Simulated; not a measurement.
**MoS, from a guessed structure to a relaxed one**

This structure for MoS is made up. Its elements were placed in a known structure type with a cell scaled to their sizes. What cell does the guess relax to, and how far off was it?

Program: an electronic-structure code. Level of theory: DFT, PBE, plane-wave PAW, files of the set soft_1, scalar-relativistic, no spin, cell and ions relaxed at zero pressure; PAW set soft_1. Results are calculated unless marked as measured.

## (1) The structure

Symmetry: P-1, No. 2, triclinic system. Conventional cell: a = 3.839 Å, b = 3.937 Å, c = 10.361 Å, α = 88.34°, β = 82.05°, γ = 88.57°. Mo has 5 S at 2.40 to 2.85 Å nearest. Nearest to S lie 5 Mo at 2.40 to 2.85 Å. Farther neighbours and most contacts between anions are not listed.

## (2) Relaxing cell and atoms

The guessed cell has no reason to be at equilibrium. It is relaxed with the atoms, within the space group of the guess.

input.yaml reads:

```yaml
crystal:
  lattice:
    - [3.839, 0.0, 0.0]
    - [0.098250265, 3.935773861, 0.0]
    - [1.433018266, 0.264462231, 10.258013423]
  atoms:
    - { symbol: Mo, position: [0.3129, 0.255, 0.3691] }
    - { symbol: Mo, position: [0.6871, 0.745, 0.6309] }
    - { symbol: S, position: [0.2105, 0.2526, 0.6027] }
    - { symbol: S, position: [0.7895, 0.7474, 0.3973] }
kpoints:
  mp_grid: { grid: [7, 7, 3] }
scf:
  occupations: { method: fermi_dirac, width: 0.05 }
hamiltonian:
  xc: pbe
  pseudopotentials: { kind: paw, paw: { folder: soft_1 } }
relax:
  f_tol: 0.015
  max_steps: 70
  cell: {}
output:
  forces: true
  stress: true
```

Launch:

```bash
> dft run input.yaml --threads 4 --pin off --max-ram 10240MiB --backend cpu --events-out ev --progress --plain --runs-dir out
```

Numbers of over 12 decimals in the logs are rounded to 6 here.

What it wrote:

```text
Engine: dft, aarch64-unknown-linux-gnu
Pseudopotentials: kind: paw
Pseudopotential: Mo, paw, valence charge 14, recommended cutoff 420 eV (normal), soft_1/Mo.paw
Pseudopotential: S, paw, valence charge 6, recommended cutoff 420 eV (normal), soft_1/S.paw
Functional definition: PBE
  parameter kappa = 0.804
  parameter beta = 0.066725
  exchange = pbe_x(kappa = kappa, mu = beta*pi^2/3)
  correlation = pbe_c(beta = beta)
Crystal: 4 atoms, lattice volume = 154.993 Å³
Basis set: ecut = 420 eV, 3037 PW (Γ), exchange–correlation on 54×54×144 points (8 copies of the dense FFT grid, shifted against one another)
Bands: 24, of which v1, the nominal top of the filled ones, is band 20 counted from 1 (19 counted from 0)
Symmetry: 2 space group operations
Space group: P-1 (ITA 2), of the structure as read, at distance tolerance 5.4e-5 Å
k-points: 74 of 147
Non-local potential: Mo, projectors of the file, l = 0: 3, l = 1: 2, l = 2: 2, l = 3: 1
Non-local potential: S, projectors of the file, l = 0: 2, l = 1: 2, l = 2: 1
PAW form: soft (Blöchl's): semilocal exchange-correlation on the pseudo side does not see the compensation charge
PAW one-centre angular grid: Mo, 590 points (default); XC on 64 Gauss nodes
PAW one-centre angular grid: S, 110 points (default); XC on 64 Gauss nodes
Initial density: superposition of atomic densities (neutral atoms: chi_scale 0, normalization atom)
Initial wavefunctions: pseudopotential atomic-orbital guess
Functional: x = pbe(κ = 0.804, μ = 0.219515), c = pbe(β = 0.066725)
SCF iter   1: F=—  HF=-11713.995555 eV  |F-HF|=—  |Δ(HF+E_count)|=         —  Δρ=5.32e-2  dr2=9.68e0  ethr=3.10e-3  ⟨swp⟩=8.1  Hψ=20684  notcnv=0
automatic band count: the SCF goes on with 28 bands, as 24 were too few: the levels above may hold too much charge
preconditioner: auto → LDOS  [metal: Δε(μ)=0.033 eV  Ē_g=7.018 eV  σ=0.050 eV  W_gap=0.16  n_scr=24 (ndim 8)  ℏωp=14.6 eV  f_vac=0.374  D(μ)=9.10/eV (n_scr^D=82)  β→1.0]
SCF iter   2: F=—  HF=-11711.908150 eV  |F-HF|=—  |Δ(HF+E_count)|=    2.09e0  Δρ=2.36e-2  dr2=7.77e-1  ethr=3.10e-3  ⟨swp⟩=3.3  Hψ=5659  notcnv=0  defer=18
SCF iter   3: F=—  HF=-11712.037919 eV  |F-HF|=—  |Δ(HF+E_count)|=   1.30e-1  Δρ=1.27e-2  dr2=5.23e-1  ethr=1.94e-3  ⟨swp⟩=3.9  Hψ=5246  notcnv=0  defer=24
SCF iter   4: F=—  HF=-11711.931051 eV  |F-HF|=—  |Δ(HF+E_count)|=   1.07e-1  Δρ=3.92e-3  dr2=2.37e-2  ethr=1.31e-3  ⟨swp⟩=2.9  Hψ=3482  notcnv=0  defer=24
SCF iter   5: F=—  HF=-11711.931138 eV  |F-HF|=—  |Δ(HF+E_count)|=   8.72e-5  Δρ=1.52e-3  dr2=2.21e-3  ethr=5.93e-5  ⟨swp⟩=2.4  Hψ=4025  notcnv=0  defer=24
SCF iter   6: F=—  HF=-11711.931282 eV  |F-HF|=—  |Δ(HF+E_count)|=   1.44e-4  Δρ=5.89e-4  dr2=3.59e-4  ethr=5.53e-6  ⟨swp⟩=2.9  Hψ=3806  notcnv=0  defer=24
SCF iter   7: F=—  HF=-11711.931301 eV  |F-HF|=—  |Δ(HF+E_count)|=   1.95e-5  Δρ=1.79e-4  dr2=5.60e-5  ethr=8.97e-7  ⟨swp⟩=2.1  Hψ=2971  notcnv=0  defer=24
SCF iter   8: F=—  HF=-11711.931285 eV  |F-HF|=—  |Δ(HF+E_count)|=   1.66e-5  Δρ=6.91e-5  dr2=1.21e-5  ethr=1.40e-7  ⟨swp⟩=2.1  Hψ=2726  notcnv=0  defer=24
SCF iter   9: F=—  HF=-11711.931286 eV  |F-HF|=—  |Δ(HF+E_count)|=   1.02e-6  Δρ=2.24e-5  dr2=1.22e-6  ethr=3.02e-8  ⟨swp⟩=2.5  Hψ=2761  notcnv=0  defer=24
SCF iter  10: F=—  HF=-11711.931286 eV  |F-HF|=—  |Δ(HF+E_count)|=   4.74e-8  Δρ=6.67e-6  dr2=1.59e-7  ethr=3.04e-9  ⟨swp⟩=2.4  Hψ=2928  notcnv=0  defer=24
SCF iter  11: F=-11711.931286 eV  HF=-11711.931286 eV  |F-HF|=4.77e-9  |Δ(HF+E_count)|=   2.47e-8  Δρ=3.56e-6  dr2=1.63e-8  ethr=2.50e-10  ⟨swp⟩=5.0  Hψ=7035  notcnv=0
SCF 1 converged in 11 iterations: F = -11711.931286 eV  dr2 = 1.63e-8
  greatest PAW one-centre occupation: 0.999 electrons in one spin orbital (limit 2), on the Mo atom at site 1 (counted from 0), in its partial waves of l = 0
relax step   1: F+E_penalty+E_count = -11711.93128580 eV  Δ(F+E_penalty+E_count) = +0.000e0 eV  max|allowed force component| = 2.115e0 eV/Å  Δτ_max = 0.0000 Å  P = -11.595 GPa  Ω = 154.993 Å³  (11 SCF iters, dr2 threshold 1.00e-7 eV, accepted)
Crystal: 4 atoms, lattice volume = 139.587 Å³
Basis set: ecut = 420 eV, 2721 PW (Γ), exchange–correlation on 54×54×144 points (8 copies of the dense FFT grid, shifted against one another)
Bands: 28, of which v1, the nominal top of the filled ones, is band 20 counted from 1 (19 counted from 0)
Initial density: handed on by an earlier stage of this run
Initial wavefunctions: those handed on with the density
iter 1 solved again at ethr=8.60e-4 eV; its pass at ethr=3.10e-3 eV (dr2=3.44e-1 eV) is discarded
SCF iter   1: F=—  HF=-11714.044721 eV  |F-HF|=—  |Δ(HF+E_count)|=         —  Δρ=1.83e-2  dr2=3.47e-1  ethr=8.60e-4  ⟨swp⟩=1.1  Hψ=14047  notcnv=0
preconditioner: auto → LDOS  [metal: Δε(μ)=0.026 eV  Ē_g=7.085 eV  σ=0.050 eV  W_gap=0.13  n_scr=24 (ndim 8)  ℏωp=15.4 eV  f_vac=0.402  D(μ)=7.21/eV (n_scr^D=66)  β→1.0]
SCF iter   2: F=—  HF=-11714.016765 eV  |F-HF|=—  |Δ(HF+E_count)|=   2.80e-2  Δρ=9.00e-3  dr2=6.93e-2  ethr=8.60e-4  ⟨swp⟩=3.0  Hψ=3961  notcnv=0
SCF iter   3: F=—  HF=-11713.995797 eV  |F-HF|=—  |Δ(HF+E_count)|=   2.10e-2  Δρ=2.26e-3  dr2=7.36e-3  ethr=1.73e-4  ⟨swp⟩=2.2  Hψ=4471  notcnv=0  defer=24
SCF iter   4: F=—  HF=-11713.994693 eV  |F-HF|=—  |Δ(HF+E_count)|=   1.10e-3  Δρ=5.52e-4  dr2=5.99e-4  ethr=1.84e-5  ⟨swp⟩=2.9  Hψ=3757  notcnv=0  defer=24
SCF iter   5: F=—  HF=-11713.994669 eV  |F-HF|=—  |Δ(HF+E_count)|=   2.40e-5  Δρ=1.55e-4  dr2=3.84e-5  ethr=1.50e-6  ⟨swp⟩=2.9  Hψ=3657  notcnv=0  defer=24
SCF iter   6: F=—  HF=-11713.994702 eV  |F-HF|=—  |Δ(HF+E_count)|=   3.30e-5  Δρ=3.40e-5  dr2=3.22e-6  ethr=9.59e-8  ⟨swp⟩=2.6  Hψ=3616  notcnv=0  defer=24
SCF iter   7: F=-11713.994702 eV  HF=-11713.994702 eV  |F-HF|=1.50e-7  |Δ(HF+E_count)|=   5.60e-9  Δρ=1.39e-5  dr2=3.30e-7  ethr=1.00e-9  ⟨swp⟩=6.0  Hψ=8328  notcnv=0
SCF 2 converged in 7 iterations: F = -11713.994702 eV  dr2 = 3.30e-7
relax step   2: F+E_penalty+E_count = -11713.99470202 eV  Δ(F+E_penalty+E_count) = -2.063e0 eV  max|allowed force component| = 2.361e0 eV/Å  Δτ_max = 0.1564 Å  P = -8.686 GPa  Ω = 139.587 Å³  energy of the carried Pulay correction = +1.124e-3 eV  (7 SCF iters, dr2 threshold 4.00e-7 eV, accepted)
Crystal: 4 atoms, lattice volume = 128.025 Å³
Basis set: ecut = 420 eV, 2487 PW (Γ), exchange–correlation on 54×54×144 points (8 copies of the dense FFT grid, shifted against one another)
iter 1 solved again at ethr=8.06e-4 eV; its pass at ethr=3.10e-3 eV (dr2=3.22e-1 eV) is discarded
SCF iter   1: F=—  HF=-11715.864482 eV  |F-HF|=—  |Δ(HF+E_count)|=         —  Δρ=1.69e-2  dr2=3.27e-1  ethr=8.06e-4  ⟨swp⟩=1.3  Hψ=14165  notcnv=0
[...]
relax step  14: F+E_penalty+E_count = -11717.32307976 eV  Δ(F+E_penalty+E_count) = -2.891e-1 eV  max|allowed force component| = 1.345e0 eV/Å  Δτ_max = 0.0718 Å  P = +2.006 GPa  Ω = 124.527 Å³  energy of the carried Pulay correction = +2.343e-3 eV  (7 SCF iters, dr2 threshold 4.00e-7 eV, accepted)
relax step  15: F+E_penalty+E_count = -11717.53250573 eV  Δ(F+E_penalty+E_count) = -2.094e-1 eV  max|allowed force component| = 6.979e-1 eV/Å  Δτ_max = 0.0915 Å  P = +0.081 GPa  Ω = 126.536 Å³  energy of the carried Pulay correction = +2.173e-3 eV  (7 SCF iters, dr2 threshold 4.00e-7 eV, accepted)
relax step  16: F+E_penalty+E_count = -11717.61999773 eV  Δ(F+E_penalty+E_count) = -8.749e-2 eV  max|allowed force component| = 4.494e-1 eV/Å  Δτ_max = 0.0894 Å  P = +0.422 GPa  Ω = 128.208 Å³  energy of the carried Pulay correction = +2.033e-3 eV  (7 SCF iters, dr2 threshold 4.00e-7 eV, accepted)
relax step  17: F+E_penalty+E_count = -11717.63849519 eV  Δ(F+E_penalty+E_count) = -1.850e-2 eV  max|allowed force component| = 2.108e-1 eV/Å  Δτ_max = 0.0388 Å  P = -0.695 GPa  Ω = 129.541 Å³  energy of the carried Pulay correction = +1.923e-3 eV  (6 SCF iters, dr2 threshold 4.00e-7 eV, accepted)
relax step  18: F+E_penalty+E_count = -11717.66405560 eV  Δ(F+E_penalty+E_count) = -2.556e-2 eV  max|allowed force component| = 2.140e-1 eV/Å  Δτ_max = 0.0201 Å  P = +0.400 GPa  Ω = 127.732 Å³  energy of the carried Pulay correction = +2.073e-3 eV  (7 SCF iters, dr2 threshold 4.00e-7 eV, accepted)
relax step  19: F+E_penalty+E_count = -11717.66566362 eV  Δ(F+E_penalty+E_count) = -1.608e-3 eV  max|allowed force component| = 1.258e-1 eV/Å  Δτ_max = 0.0109 Å  P = -0.325 GPa  Ω = 128.313 Å³  energy of the carried Pulay correction = +2.024e-3 eV  (6 SCF iters, dr2 threshold 4.00e-7 eV, accepted)
relax step  20: F+E_penalty+E_count = -11717.66696514 eV  Δ(F+E_penalty+E_count) = -1.302e-3 eV  max|allowed force component| = 3.590e-2 eV/Å  Δτ_max = 0.0061 Å  P = +0.015 GPa  Ω = 127.764 Å³  energy of the carried Pulay correction = +2.070e-3 eV  (5 SCF iters, dr2 threshold 4.00e-7 eV, accepted)
relax step  21: F+E_penalty+E_count = -11717.66730858 eV  Δ(F+E_penalty+E_count) = -3.434e-4 eV  max|allowed force component| = 1.891e-2 eV/Å  Δτ_max = 0.0018 Å  P = -0.011 GPa  Ω = 127.840 Å³  energy of the carried Pulay correction = +2.064e-3 eV  (5 SCF iters, dr2 threshold 8.05e-8 eV, accepted)
relax step  22: F+E_penalty+E_count = -11717.66802412 eV  Δ(F+E_penalty+E_count) = -7.155e-4 eV  max|allowed force component| = 6.797e-3 eV/Å  Δτ_max = 0.0029 Å  P = +0.003 GPa  Ω = 127.678 Å³  energy of the carried Pulay correction = +2.077e-3 eV  (7 SCF iters, dr2 threshold 2.23e-8 eV, accepted)
relax step  23: F+E_penalty+E_count = -11717.66820388 eV  Δ(F+E_penalty+E_count) = -1.798e-4 eV  max|allowed force component| = 1.640e-2 eV/Å  Δτ_max = 0.0030 Å  P = -0.005 GPa  Ω = 127.592 Å³  energy of the carried Pulay correction = +2.084e-3 eV  (9 SCF iters, accepted)
relax step  24: F+E_penalty+E_count = -11717.66822063 eV  Δ(F+E_penalty+E_count) = -1.675e-5 eV  max|allowed force component| = 3.316e-3 eV/Å  Δτ_max = 0.0009 Å  P = -0.001 GPa  Ω = 127.602 Å³  energy of the carried Pulay correction = +2.083e-3 eV  (6 SCF iters, dr2 threshold 1.68e-8 eV, accepted)
Basis set: ecut = 420 eV, 2469 PW (Γ), exchange–correlation on 48×48×144 points (8 copies of the dense FFT grid, shifted against one another)
Initial wavefunctions: pseudopotential atomic-orbital guess (no wavefunctions were taken with the density)
iter 1 solved again at ethr=1.08e-6 eV; its pass at ethr=3.10e-3 eV (dr2=4.31e-4 eV) is discarded
SCF iter   1: F=—  HF=-11717.667039 eV  |F-HF|=—  |Δ(HF+E_count)|=         —  Δρ=1.36e-4  dr2=2.87e-6  ethr=1.08e-6  ⟨swp⟩=4.1  Hψ=17852  notcnv=0
preconditioner: auto → LDOS  [metal: Δε(μ)=0.100 eV  Ē_g=7.864 eV  σ=0.050 eV  W_gap=0.46  n_scr=26 (ndim 8)  ℏωp=16.1 eV  f_vac=0.391  D(μ)=0.65/eV (n_scr^D=2)  β→1.0]
SCF iter   2: F=—  HF=-11717.667065 eV  |F-HF|=—  |Δ(HF+E_count)|=   2.60e-5  Δρ=1.82e-5  dr2=2.46e-7  ethr=7.17e-9  ⟨swp⟩=2.9  Hψ=4422  notcnv=0
SCF iter   3: F=—  HF=-11717.667065 eV  |F-HF|=—  |Δ(HF+E_count)|=   6.61e-8  Δρ=1.11e-5  dr2=2.78e-7  ethr=6.16e-10  ⟨swp⟩=2.1  Hψ=3568  notcnv=0
SCF iter   4: F=—  HF=-11717.667065 eV  |F-HF|=—  |Δ(HF+E_count)|=   1.63e-8  Δρ=5.43e-6  dr2=1.31e-7  ethr=6.16e-10  ⟨swp⟩=2.5  Hψ=3286  notcnv=0
SCF iter   5: F=—  HF=-11717.667065 eV  |F-HF|=—  |Δ(HF+E_count)|=   2.01e-8  Δρ=1.50e-6  dr2=5.03e-9  ethr=3.27e-10  ⟨swp⟩=2.1  Hψ=2435  notcnv=0
SCF iter   6: F=—  HF=-11717.667065 eV  |F-HF|=—  |Δ(HF+E_count)|=  8.42e-10  Δρ=3.05e-7  dr2=1.77e-10  ethr=1.26e-11  ⟨swp⟩=2.1  Hψ=2929  notcnv=0
SCF iter   7: F=-11717.667065 eV  HF=-11717.667065 eV  |F-HF|=3.64e-12  |Δ(HF+E_count)|=  7.28e-12  Δρ=4.65e-8  dr2=2.92e-12  ethr=1.00e-12  ⟨swp⟩=5.9  Hψ=7818  notcnv=0
SCF 25 converged in 7 iterations: F = -11717.667065 eV  dr2 = 2.92e-12
relax step  25: F+E_penalty+E_count = -11717.66706454 eV  Δ(F+E_penalty+E_count) = +1.156e-3 eV  max|allowed force component| = 3.090e-3 eV/Å  Δτ_max = 0.0000 Å  P = -0.001 GPa  Ω = 127.602 Å³  stress off target by 2.47e-2 GPa  SCF on the basis re-selected at this cell (its energy is not comparable with the rows above)  (7 SCF iters)
basis re-selected at this cell: Δ(F+E_penalty+E_count) = +1.156e-3 eV, ΔP = -0.000 GPa vs the last step (what re-selecting the basis moved, of the pressure what is left beyond the Pulay correction that the steps carried, after the strain that the cell walked since its last selection, with what the two solves' SCF thresholds leave and, on support functions, any second-order correction that the steps lacked; it is no measure of the basis error at this ecutwfc). The dense FFT grid was sized anew with the basis: this SCF ran on 24×24×72 points, the steps before it on 27×27×72, so part of this shift can come from that change (see relax.cell in the input reference). [rest of the remark cut]
SCF converged after 7 iterations
Free energy (F): -11717.667065 eV
Harris-Foulkes:  -11717.667065 eV  (|F-HF|=3.64e-12)
Internal energy: -11717.662143 eV  (E = F + TS)
E sigma→0 (E₀):  -11717.664604 eV
Entropy (-TS):   -0.004921 eV (-1.230 meV/atom)
Fermi energy:    5.324303 eV
--- Per-component energies (eV) ---
  E_band       = -581.644349
  E_kinetic    = 1057.527303
  E_local      = -9576.297952  (includes V_loc(G=0)·N_el)
  E_nonlocal   = 368.214137
  E_hartree    = 4256.114215
  E_xc         = -529.156806
  E_vxc        = -603.325595  (∫ρ·V_xc dr)
  E_paw        = -7641.775739  (= ΣΔE_a)
  E_vpaw       = -339.990836  (= ΣTr[D̂ρ^β])
  E_aug_tail   = 0.000097  (compensation charges beyond the density's cutoff)
  E_ewald      = 347.712602
  E_smearing   = -0.004921  (= −TS)
  E_closure    = -0.000000  (closes the sum)
  Σ components = -11717.667065   (vs F -11717.667065, Δ=0.00e0)
--- Forces (eV/Å), atoms counted from 1 ---
  atom   1  Mo    -0.00308953    -0.00213284    -0.00298101
  atom   2  Mo     0.00308953     0.00213284     0.00298101
  atom   3  S      0.00242235     0.00003929     0.00126085
  atom   4  S     -0.00242235    -0.00003929    -0.00126085
  max |Σ_I F_I| component: 0.00e0 eV/Å
--- Stress (GPa, compression-positive) ---
       -0.005147       0.017328       0.015676
        0.017328      -0.003520       0.003813
        0.015676       0.003813       0.005723
  P = ⅓ Tr σ = -0.0010 GPa (-0.010 kbar)
--- Relaxed structure (24 steps of the walk, 23 accepted, 1 SCFs on fresh bases) ---
  F+E_penalty+E_count = -11717.66706454 eV   max|allowed force component| = 3.090e-3 eV/Å   (the final SCF, on the basis selected at the relaxed cell)
  cell:  # Å, volume = 127.6021 Å³
    - [3.546271, 0.406904, 0.068016]
    - [0.507919, 3.532335, 0.032871]
    - [1.533521, 0.469679, 10.388726]
  atoms:
    - { symbol: Mo, position: [0.330552, 0.308008, 0.439782] }
    - { symbol: Mo, position: [0.669448, 0.691992, 0.560218] }
    - { symbol: S, position: [0.244800, 0.308516, 0.669948] }
    - { symbol: S, position: [0.755200, 0.691484, 0.330052] }
```

The job ended after 1.9 min (4 threads of Arm Neoverse V1, shared host; peak memory 0.6 GiB).

Step by step (22 of 25):

| step | energy less that of the first step (eV) | largest force component (eV/Å) | pressure (GPa) | volume (Å³) |
| --- | --- | --- | --- | --- |
| 1 | 0.0000 | 2.1154 | -11.59 | 154.99 |
| 2 | -2.0634 | 2.3608 | -8.69 | 139.59 |
| 3 | -3.8592 | 1.6513 | -3.99 | 128.03 |
| 4 | -4.6574 | 1.1161 | 1.28 | 120.78 |
| 6 | -4.8090 | 0.1526 | 0.21 | 117.01 |
| 7 | -4.8217 | 0.1912 | 0.51 | 116.80 |
| 8 | -4.8257 | 0.5271 | 0.89 | 116.75 |
| 9 | -4.8594 | 0.4869 | 0.32 | 116.85 |
| 10 | -4.8259 | 1.4165 | 1.83 | 117.17 |
| 11 | -4.9693 | 0.6407 | -1.24 | 118.30 |
| 12 | -5.0385 | 0.6061 | 0.65 | 119.73 |
| 14 | -5.3918 | 1.3448 | 2.01 | 124.53 |
| 15 | -5.6012 | 0.6979 | 0.08 | 126.54 |
| 16 | -5.6887 | 0.4494 | 0.42 | 128.21 |
| 17 | -5.7072 | 0.2108 | -0.69 | 129.54 |
| 18 | -5.7328 | 0.2140 | 0.40 | 127.73 |
| 19 | -5.7344 | 0.1258 | -0.32 | 128.31 |
| 20 | -5.7357 | 0.0359 | 0.02 | 127.76 |
| 22 | -5.7367 | 0.0068 | 0.00 | 127.68 |
| 23 | -5.7369 | 0.0164 | -0.01 | 127.59 |
| 24 | -5.7369 | 0.0033 | 0.00 | 127.60 |
| 25* | -5.7358 | 0.0031 | 0.00 | 127.60 |

Relaxation steps marked * repeat the geometry before them on a plane-wave basis chosen anew for their cell, so energy and pressure can jump there. Other such steps can lie between the rows shown. Relaxation step 10 was tried and not accepted.

The run keeps the 2 symmetry operations that it works with, so distortions that break them were not tested.

| cell as run | before | after | change |
| --- | --- | --- | --- |
| a (Å) | 3.839 | 3.570 | -7.0 % |
| b (Å) | 3.937 | 3.569 | -9.4 % |
| α (°) | 88.34 | 85.75 | -2.9 % |
| β (°) | 82.05 | 80.28 | -2.2 % |
| γ (°) | 88.57 | 75.26 | -15.0 % |

The atoms that moved most (Å, along periodic axes as changes of fractional coordinates times the final cell, across vacuum about the mean position):

| atom | dx | dy | dz | length |
| --- | --- | --- | --- | --- |
| S3 | 0.255 | 0.244 | 0.718 | 0.800 |
| S4 | -0.255 | -0.244 | -0.718 | 0.800 |
| Mo2 | -0.195 | -0.227 | -0.718 | 0.778 |
| Mo1 | 0.195 | 0.227 | 0.718 | 0.778 |

Final coordinates:

```cif
data_structure
_symmetry_space_group_name_H-M 'P 1'
_symmetry_Int_Tables_number 1
_cell_length_a 3.5702
_cell_length_b 3.5688
_cell_length_c 10.5118
_cell_angle_alpha 85.751
_cell_angle_beta 80.280
_cell_angle_gamma 75.265
_cell_volume 127.60
loop_
_atom_site_label
_atom_site_type_symbol
_atom_site_fract_x
_atom_site_fract_y
_atom_site_fract_z
_atom_site_occupancy
Mo1 Mo 0.33055 0.30801 0.43978 1
Mo2 Mo 0.66945 0.69199 0.56022 1
S3 S 0.24480 0.30852 0.66995 1
S4 S 0.75520 0.69148 0.33005 1
```

Numbers from this step:

| Item | Value |
| --- | --- |
| free energy | -11717.6671 eV |
| energy at zero smearing | -11717.6646 eV |
| smearing term TS | 0.004921 eV |
| Fermi energy | 5.324 eV |
| gap by band count | 0.09991 eV |
| electrons | 40 |
| symmetry operations | 2 |
| pressure | -9.82e-4 GPa |

Shortest distances by pair of elements, guess and relaxed (not always the same contact):

| pair | guess (Å) | relaxed (Å) |
| --- | --- | --- |
| Mo–S | 2.398 | 2.387 |
| Mo–Mo | 3.751 | 2.562 |
| S–S | 3.390 | 3.569 |

The relaxation ends with a largest force component of 0.0031 eV/Å.

## (3) Outcome

- space group, relaxed: P-1
- conventional cell: a = 3.569, b = 3.570, c = 10.512 Å; α = 80.3°, β = 85.8°, γ = 75.3°
- volume per atom: 31.90 Å³ (guess 38.75)

What this shows: MoS relaxes to P-1 with a = 3.569, b = 3.570 and c = 10.512 Å. The guessed volume was 21 % too large. The space group P-1 was held in the relaxation, so the end point is a stationary structure within it and may be a saddle against distortions or other arrangements. Mesh and cutoff weren't tested. A vector of the cell changed its length by 9 %, more than the volume shows. No dispersion term is used, so weakly bound directions may come out too long. The runs have no spin, and magnetism wasn't tested. Nothing here tests whether the compound is stable against decomposition.

[Logs are printed without paths, hosts, clocks, repeated set-up lines and the standing remarks that a program may print on its own settings, such as how far it seeks lower states.]

[Hosts, paths, dates, database ids (printed as entryN), source tags and the programs' standing remarks are cut or masked in the printed files.]
